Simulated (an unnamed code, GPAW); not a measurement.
# STM contrast on Cl/Pd(100), part 2 of 3

What would a tunnelling microscope show on Cl/Pd(100)?

GPAW 26.7.0 and the unnamed code; unnamed-code plane waves; slab in vacuum with a dipole correction, relaxation; PAW set soft_1 (the session's first sound run).

So far, upper work function (eV): step 2 (relaxing the atoms) 5.59.

## (3) Plane waves, PBE

With the geometry fixed, the planar mean of the potential gives the vacuum level on each side.

This step: GPAW, PAW setups; slab in vacuum (GPAW 26.7.0).

run.py

```python
import json
import numpy as np
from ase import Atoms
from ase.dft.stm import STM
from gpaw import GPAW, PW

slab = Atoms(
    ['Pd', 'Pd', 'Pd', 'Pd', 'Pd', 'Pd', 'Pd', 'Pd', 'Pd', 'Pd', 'Pd', 'Pd', 'Pd', 'Pd', 'Pd', 'Pd', 'Cl', 'Cl'],
    positions=[
        [1.37532, 1.37532, 9.00000],
        [0.00000, 0.00000, 10.94500],
        [1.37532, 1.37532, 12.98436],
        [-0.00000, 0.00000, 14.96409],
        [1.37532, 4.12597, 9.00000],
        [0.00000, 2.75065, 10.94500],
        [1.37532, 4.12597, 12.91433],
        [0.00000, 2.75065, 14.96409],
        [4.12597, 1.37532, 9.00000],
        [2.75065, 0.00000, 10.94500],
        [4.12597, 1.37532, 12.91433],
        [2.75065, -0.00000, 14.96409],
        [4.12597, 4.12597, 9.00000],
        [2.75065, 2.75065, 10.94500],
        [4.12597, 4.12597, 12.98436],
        [2.75065, 2.75065, 14.96409],
        [1.37532, 1.37532, 16.64686],
        [4.12597, 4.12597, 16.64686]],
    cell=[[5.50129, 0.0, 0.0], [0.0, 5.50129, 0.0], [0.0, 0.0, 25.45377]],
    pbc=[True, True, False])

slab.calc = GPAW(mode=PW(400), xc='PBE', kpts={'size': (6, 6, 1), 'gamma': True},
                 occupations={'name': 'fermi-dirac', 'width': 0.1}, nbands='160%',
                 convergence={'density': 1e-05}, maxiter=200,
                 poissonsolver={'dipolelayer': 'xy'},
                 symmetry={'tolerance': 1e-3}, txt='slab.txt')
result = {}
energy = slab.get_potential_energy()
fermi = slab.calc.get_fermi_level()
v = slab.calc.get_electrostatic_potential().mean((0, 1)) - fermi
n = slab.calc.get_pseudo_density().mean((0, 1))
L = slab.cell[2, 2]
z = np.arange(len(v)) * L / len(v)
low, high = slab.positions[:, 2].min(), slab.positions[:, 2].max()
below, above = np.interp([low - 6.8, high + 6.8], z, v)
slopes = [np.interp(x, z, np.gradient(v, z)) for x in (low - 6.8, high + 6.8)]
eps = np.array([[slab.calc.get_eigenvalues(k, s) for k in range(len(slab.calc.get_ibz_k_points()))]
                for s in range(slab.calc.get_number_of_spins())]) - fermi
top, bottom = eps[eps < 0].max(), eps[eps > 0].min()
dipole = slab.get_dipole_moment()[2]
print(f'energy {energy:.4f} eV, Fermi level {fermi:.4f} eV, dipole {dipole:.5f} e A')
print(f'potential 6.8 A off the faces, from the Fermi level: lower {below:.4f} eV, upper {above:.4f} eV')
print(f'slope of the potential there: lower {slopes[0]:.5f}, upper {slopes[1]:.5f} eV/A')
print(f'nearest levels on the mesh: {top:.4f} and {bottom:.4f} eV')
print('magnetic moment', round(slab.get_magnetic_moment(), 3))
result.update(energy=energy, fermi=fermi, dipole=dipole, below=below, above=above, slopes=slopes, edges=[top, bottom],
              z=z.tolist(), v=v.tolist(), n=n.tolist(), positions=slab.positions.tolist(),
              forces=slab.get_forces(apply_constraint=False).tolist(), moments=slab.get_magnetic_moments().tolist())

# Images need the states of the whole zone, up to time reversal
slab.calc = slab.calc.fixed_density(symmetry={'point_group': False}, txt='states.txt', nbands='250%',
                                    convergence={'bands': 'CBM+1.8'})
stm = STM(slab)
result['stm'] = []
for bias in [-2.0, -1.0, 1.5]:
    height = high + 4.0
    current = stm.get_averaged_current(bias, height)
    x, y, h = stm.scan(bias, current)
    i, f = divmod(height / L * stm.ldos.shape[2], 1)
    I = abs((1 - f) * stm.ldos[:, :, int(i)] + f * stm.ldos[:, :, int(i) + 1])
    print(f'bias {bias} V: mean current at 4.0 A {current:.4e}, corrugation {np.ptp(h):.4f} A')
    result['stm'].append(dict(bias=bias, current=current, h=(h - high).tolist(), I=I.tolist()))
json.dump(result, open('result.json', 'w'))
```

On the command line:

```sh
$ OMP_NUM_THREADS=1 OPENBLAS_NUM_THREADS=1 python run.py
```

Output:

```text
energy -62.0801 eV, Fermi level -0.2695 eV, dipole -0.08096 e A
potential 6.8 A off the faces, from the Fermi level: lower 5.0968 eV, upper 5.5814 eV
slope of the potential there: lower 0.00038, upper 0.00009 eV/A
nearest levels on the mesh: -0.0028 and 0.0117 eV
magnetic moment 0.0
bias -2.0 V: mean current at 4.0 A 1.2429e-06, corrugation 0.3725 A
bias -1.0 V: mean current at 4.0 A 8.7194e-07, corrugation 0.3453 A
bias 1.5 V: mean current at 4.0 A 1.5958e-06, corrugation 0.4279 A
```

This step gave:

- dipole along the normal: -0.08096 e·Å
- levels nearest the Fermi level on the mesh: -0.002772, 0.01169 eV from the Fermi level
- upper work function: 5.581 eV
- lower work function: 5.097 eV
- corrugation -2: 0.3725 Å
- corrugation -1: 0.3453 Å
- corrugation 1.5: 0.4279 Å

The electrostatic potential energy of an electron (without an applied field's), less the Fermi level, planar mean oscillates, so the rows of the table below give means over windows of 2.02 Å about each position, cut where the curve ends. Its maxima inside the range that stand out by 2 % of the span (Å: eV): 10.0: -1.04, 12.0: -0.737, 14.0: -0.557, 16.0: -0.986. Its minima: 9.0: -19.3, 10.9: -19.4, 12.9: -19.4, 15.0: -19.5, 16.7: -8.65.

The electrostatic potential energy of an electron (without an applied field's), less the Fermi level, planar mean by z; means over each step:

```csv
z (Å),"electrostatic potential energy of an electron (without an applied field's), less the Fermi level, planar mean (eV)"
1.01,5.12
3.03,5.10
5.05,5.09
7.07,4.36
9.09,-8.72
11.11,-9.05
13.13,-8.97
15.15,-9.13
17.17,-0.439
19.19,5.55
21.21,5.58
23.23,5.58
25.25,5.56
```

The pseudo valence density, planar mean oscillates, so the rows of the table below give means over windows of 2.12 Å about each position, cut where the curve ends. Its maxima inside the range that stand out by 2 % of the span (Å: e/Å³): 8.9: 2.29, 11.0: 2.32, 12.9: 2.39, 15.1: 2.29. Its minima: 10.0: 0.353, 11.9: 0.330, 14.0: 0.323.

The pseudo valence density, planar mean by z; means over each step:

z (Å), pseudo valence density, planar mean (e/Å³) and a bar:
```
     3.18       0.00 
     5.30       0.00 
     7.42       0.11 ###
     9.54       1.08 ##############################
    11.66       1.08 ##############################
    13.78       1.09 ##############################
    15.90       0.78 #####################
    18.02       0.07 ##
    20.14       0.00
```

Tip height over the top atom over a1 and a2. Sample bias -2 V, constant current at the mean current 4.0 Å over the top atom.

Ten even steps from '_' (3.76 Å) to '@' (4.13 Å):
```
****++++++==++++====++++++************######**********
**++++====--------====++++++****######%%%%%%%%####****
++++==----::::::::----==++++****##%%%%@@@@@@@@%%%%##**
++++==--::........::::--==++**##%%@@@@@@@@@@@@@@%%##**
++==--::..________..::--==++**##%%@@@@@@@@@@@@@@@@%%**
**++--::..________..::--==++**%%%%@@@@@@@@@@@@@@@@%%##
**++--::..________..::--==++##%%%%@@@@@@@@@@@@@@@@%%##
++==--::..________..::--==++**##%%@@@@@@@@@@@@@@@@%%##
++====--::..........::--==++**##%%@@@@@@@@@@@@@@%%##**
++++==--::::::::::::--====++**##%%%%@@@@@@@@@@@@%%##**
**++++==------------====++++****##%%%%%%%%%%%%%%####**
**++++++==============++++********######%%%%####******
****++++++++++++++++++++****************##************
**************##****************++++++++++++++++++++**
********####%%%%######********++++==============++++++
****####%%%%%%%%%%%%%%##****++++====------------==++++
++**##%%@@@@@@@@@@@@%%%%##**++====--::::::::::::--==++
++**##%%@@@@@@@@@@@@@@%%##**++==--::..........::--====
++##%%@@@@@@@@@@@@@@@@%%##**++==--::..________..::--==
**##%%@@@@@@@@@@@@@@@@%%%%##++==--::..________..::--++
**##%%@@@@@@@@@@@@@@@@%%%%**++==--::..________..::--++
++**%%@@@@@@@@@@@@@@@@%%##**++==--::..________..::--==
++**##%%@@@@@@@@@@@@@@%%##**++==--::::........::--==++
++**##%%%%@@@@@@@@%%%%##****++++==----::::::::----==++
******####%%%%%%%%######****++++++====--------====++++
************######************++++++====++++==++++++**
******++++++****++++++************++++++****++++++****
```
Columns: a1 from 0 to 0.963; rows upwards: a2 from 0 to 0.963.

Local density of states summed over the bias window over a1 and a2. Sample bias -2 V, constant height 4.0 Å over the top atom.

Ten even steps from '0' (0.71 × 1e-6 arbitrary) to '9' (1.94 × 1e-6 arbitrary):
```
443333333333344444455544444
433222222223334455566665544
332211111122334456777776654
332111000112234567888887654
332110000011234567899998764
432100000011234578899998765
432100000011234678899998765
432100000011234567899998765
332110000111234567888888754
332211111112334467778877654
333221111122334456667766554
433322222233344444556555444
443333333333444444444444444
444444444444444433333333334
444455565544444333222222333
345566776665443322111112233
345677887776443321111111223
345788888876543211100001123
456789999876543211000000123
456789999887643211000000123
456789999887543211000000123
346789999876543211000001123
345678888876543221100011123
345667777765443322111111223
444556666555443332222222233
444444555444444333333333334
444333444333444433344433344
```
Columns: a1 from 0 to 0.963; rows upwards: a2 from 0 to 0.963.

Tip height over the top atom over a1 and a2. Sample bias -1 V, constant current at the mean current 4.0 Å over the top atom.

Ten even steps from '0' (3.78 Å) to '9' (4.13 Å):
```
665555555555566666677766666
655443343444556677788887766
554332222234556678899998876
554321111123456789999999876
553210000123456789999999986
653210000023457899999999987
654210000123467899999999987
653210000023456789999999987
554211010123456789999999876
554322222234556688999999876
554433333344556678889988776
655544444455566666778877666
665555565555666666667766666
666666776666666655556555556
666677887766666555444444555
567788998887665544333333445
567899999988665543222222345
567899999998765432101011245
678999999998765432000001235
678999999999876432100001245
678999999999875432000001235
568999999998765432100001235
567899999998765432111112345
567889999887665543222223345
666778888777665544434334455
666666777666666555555555556
666555666555666655566655566
```
Columns: a1 from 0 to 0.963; rows upwards: a2 from 0 to 0.963.

Local density of states summed over the bias window over a1 and a2. Sample bias -1 V, constant height 4.0 Å over the top atom.

Values in units of 1e-6 arbitrary, 12 rows by 16 columns, each cell a mean:
```
0.9 0.8 0.8 0.7 0.7 0.8 0.8 0.8 0.9 0.9 0.9 1.0 1.0 1.0 0.9 0.9
0.8 0.7 0.6 0.6 0.6 0.6 0.7 0.8 0.9 1.0 1.1 1.2 1.2 1.2 1.1 0.9
0.8 0.7 0.6 0.5 0.5 0.6 0.6 0.8 0.9 1.0 1.2 1.3 1.3 1.2 1.1 1.0
0.8 0.7 0.6 0.6 0.6 0.6 0.6 0.8 0.9 1.0 1.2 1.3 1.3 1.2 1.1 1.0
0.8 0.8 0.7 0.7 0.7 0.7 0.7 0.8 0.9 0.9 1.0 1.1 1.1 1.1 1.0 0.9
0.9 0.8 0.8 0.8 0.8 0.8 0.8 0.9 0.9 0.9 0.9 0.9 0.9 0.9 0.9 0.9
0.9 0.9 0.9 1.0 1.0 1.0 0.9 0.9 0.9 0.8 0.8 0.7 0.8 0.8 0.8 0.8
0.9 1.0 1.1 1.2 1.2 1.2 1.1 0.9 0.8 0.7 0.6 0.6 0.6 0.6 0.7 0.8
0.9 1.0 1.2 1.3 1.3 1.2 1.1 1.0 0.9 0.7 0.6 0.5 0.5 0.6 0.6 0.8
0.9 1.0 1.1 1.3 1.3 1.2 1.1 0.9 0.8 0.7 0.6 0.6 0.6 0.6 0.6 0.8
0.9 0.9 1.0 1.1 1.1 1.1 1.0 0.9 0.8 0.8 0.7 0.7 0.7 0.7 0.7 0.8
0.9 0.9 0.9 0.9 0.9 0.9 0.9 0.9 0.9 0.8 0.8 0.8 0.8 0.8 0.8 0.9
```
Columns: a1 from 0 to 0.963; rows upwards: a2 from 0 to 0.963.

Tip height over the top atom over a1 and a2. Sample bias 1.5 V, constant current at the mean current 4.0 Å over the top atom.

Ten even steps from '_' (3.72 Å) to '@' (4.15 Å):
```
++++++==++++++++++++++++++++++******############****++
++++====================++++++**####%%%%%%%%%%%%####**
++======------::------====++**##%%%%@@@@@@@@@@%%%%##**
**++==--::::......::----==++**##%%@@@@@@@@@@@@@@%%%%##
**++==--::..______..::--==++##%%%%@@@@@@@@@@@@@@@@%%##
**++==--..________..::--==**##%%%%@@@@@@@@@@@@@@@@%%##
**++==::..________..::--==**##%%%%@@@@@@@@@@@@@@@@%%##
**++==--..________..::--==**##%%%%@@@@@@@@@@@@@@@@%%##
**++==--::..........::--==++**##%%@@@@@@@@@@@@@@@@%%##
++++==----::::::::::--====++**##%%%%@@@@@@@@@@@@%%##**
++++====------------======++****##%%%%%%%%%%%%%%%%##**
++++++==================++++++****####%%%%%%%%####****
++++++++++++******++++++++++++++******########****++++
++++++****########******++++++++++++++******++++++++++
++****####%%%%%%%%####****++++++==================++++
++**##%%%%%%%%%%%%%%%%##****++======------------====++
++**##%%@@@@@@@@@@@@%%%%##**++====--::::::::::----==++
**##%%@@@@@@@@@@@@@@@@%%##**++==--::..........::--==++
**##%%@@@@@@@@@@@@@@@@%%%%##**==--::..________..--==++
**##%%@@@@@@@@@@@@@@@@%%%%##**==--::..________..::==++
**##%%@@@@@@@@@@@@@@@@%%%%##**==--::..________..--==++
**##%%@@@@@@@@@@@@@@@@%%%%##++==--::..______..::--==++
**##%%%%@@@@@@@@@@@@@@%%##**++==----::......::::--==++
++**##%%%%@@@@@@@@@@%%%%##**++====------::------======
++**####%%%%%%%%%%%%####**++++++====================++
++++****############******++++++++++++++++++++++==++++
++++++++************++++++++++++++++************++++++
```
Columns: a1 from 0 to 0.963; rows upwards: a2 from 0 to 0.963.

Local density of states summed over the bias window over a1 and a2. Sample bias 1.5 V, constant height 4.0 Å over the top atom.

Ten even steps from '0' (0.94 × 1e-6 arbitrary) to '9' (2.77 × 1e-6 arbitrary):
```
222222222222223333444444333
222211111122223344555555443
222111000111223455666666543
321100000011223456777776654
321100000001234456788887654
321000000001234556799987654
321000000001234556799987654
321000000001234556789987654
321100000001223456777777654
322110000011223456666666543
222111111112223345555555543
222222222222223334455544433
222223333222222333344443333
233334444333322222233332222
233444555443332222222222222
234555555554332221111111122
334566666665432211000001122
345677777765432210000000112
345678998765543210000000012
345678999765543210000000012
345678999765543210000000012
345678888765443210000000112
345667777765432211000000112
234566666655432211100011122
234455555544332222111111222
233344444433332222222222222
222233333332222223333333222
```
Columns: a1 from 0 to 0.963; rows upwards: a2 from 0 to 0.963.

Force by atom:

```csv
atom,x (eV/Å),y (eV/Å),z (eV/Å),size
Pd1,0.000,0.000,-0.225,0.225
Pd2,0.000,0.000,0.189,0.189
Pd3,0.000,0.000,-0.001,0.001
Pd4,0.000,0.000,-0.030,0.030
Pd5,0.000,0.000,-0.165,0.165
Pd6,0.000,0.000,0.189,0.189
Pd7,0.000,0.000,-0.001,0.001
Pd8,0.000,0.000,-0.030,0.030
Pd9,0.000,0.000,-0.165,0.165
Pd10,0.000,0.000,0.189,0.189
Pd11,0.000,0.000,-0.001,0.001
Pd12,0.000,0.000,-0.030,0.030
Pd13,0.000,0.000,-0.225,0.225
Pd14,0.000,0.000,0.189,0.189
Pd15,0.000,0.000,-0.001,0.001
Pd16,0.000,0.000,-0.030,0.030
Cl17,0.000,0.000,0.072,0.072
Cl18,0.000,0.000,0.072,0.072
```

The potential is flat to 3.8e-4 eV/Å where it is read, so the vacuum is wide enough. The geometry is the other program's minimum; here the largest force on a free atom is 0.072 eV/Å.

(Part 2 of 3 ends here.)

[Logs are printed without paths, hosts, clocks, repeated set-up lines and the standing remarks that a program may print on its own settings, such as how far it seeks lower states.]

[Hosts, paths, dates, database ids (printed as entryN), source tags and the programs' standing remarks are cut or masked in the printed files.]
